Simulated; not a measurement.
# Calculated records

### HfO2 (model cell, started as fluorite): the cell at rest

The structure is cubic, space group Fm-3m (No. 225). The conventional cell has a = 5.002 Å, b = 5.002 Å, c = 5.002 Å, α = 90.00°, β = 90.00°, γ = 90.00°. Nearest to Hf lie 8 O at 2.17 Å. O has 4 Hf at 2.17 Å nearest. Farther neighbours and most contacts between anions are not listed.

```xyz
3
Lattice="0.0000 2.5009 2.5009 2.5009 0.0000 2.5009 2.5009 2.5009 0.0000" Properties=species:S:1:pos:R:3 pbc="T T T"
Hf    0.0000    0.0000    0.0000
O     1.2504    1.2504    1.2504
O     3.7513    3.7513    3.7513
```

| Item | Value |
| --- | --- |
| method | DFT LDA, scalar-relativistic, plane waves, PAW; PAW set soft_1 |
| program | unnamed code |
| settings of one run | cutoff 420 eV, 8×8×8 k-mesh, fixed occupations, PAW set soft 1 |
| cost | 3 runs, 5.2 s in all on 8 threads of Intel Xeon at 2.70GHz, shared host (the runs of this entry) |
| notes | Spin-orbit coupling is left out, which can matter for the heavy elements here. The PAW files were made for PBE and serve the other functionals too. The starting cell was built on a prototype and not taken from a measurement, so the phase need not exist. |
| space group after relaxation (within 0.01 Å) | Fm-3m |
| lattice constant a | 5.002 Å |
| lattice constant b | 5.002 Å |
| lattice constant c | 5.002 Å |
| volume per atom | 10.4 Å³ |
| gap on the k-mesh | 3.66 eV |

The forces vanish by symmetry and the pressure is -0.004 GPa, within the tolerances set. The cell now holds 10.43 Å³/atom. The relaxation keeps the symmetry of its start, so it says nothing on stability against lower symmetry.

[Logs are printed without paths, hosts, clocks, repeated set-up lines and the standing remarks that a program may print on its own settings, such as how far it seeks lower states.]

[Hosts, paths, dates, database ids (printed as entryN), source tags and the programs' standing remarks are cut or masked in the printed files.]
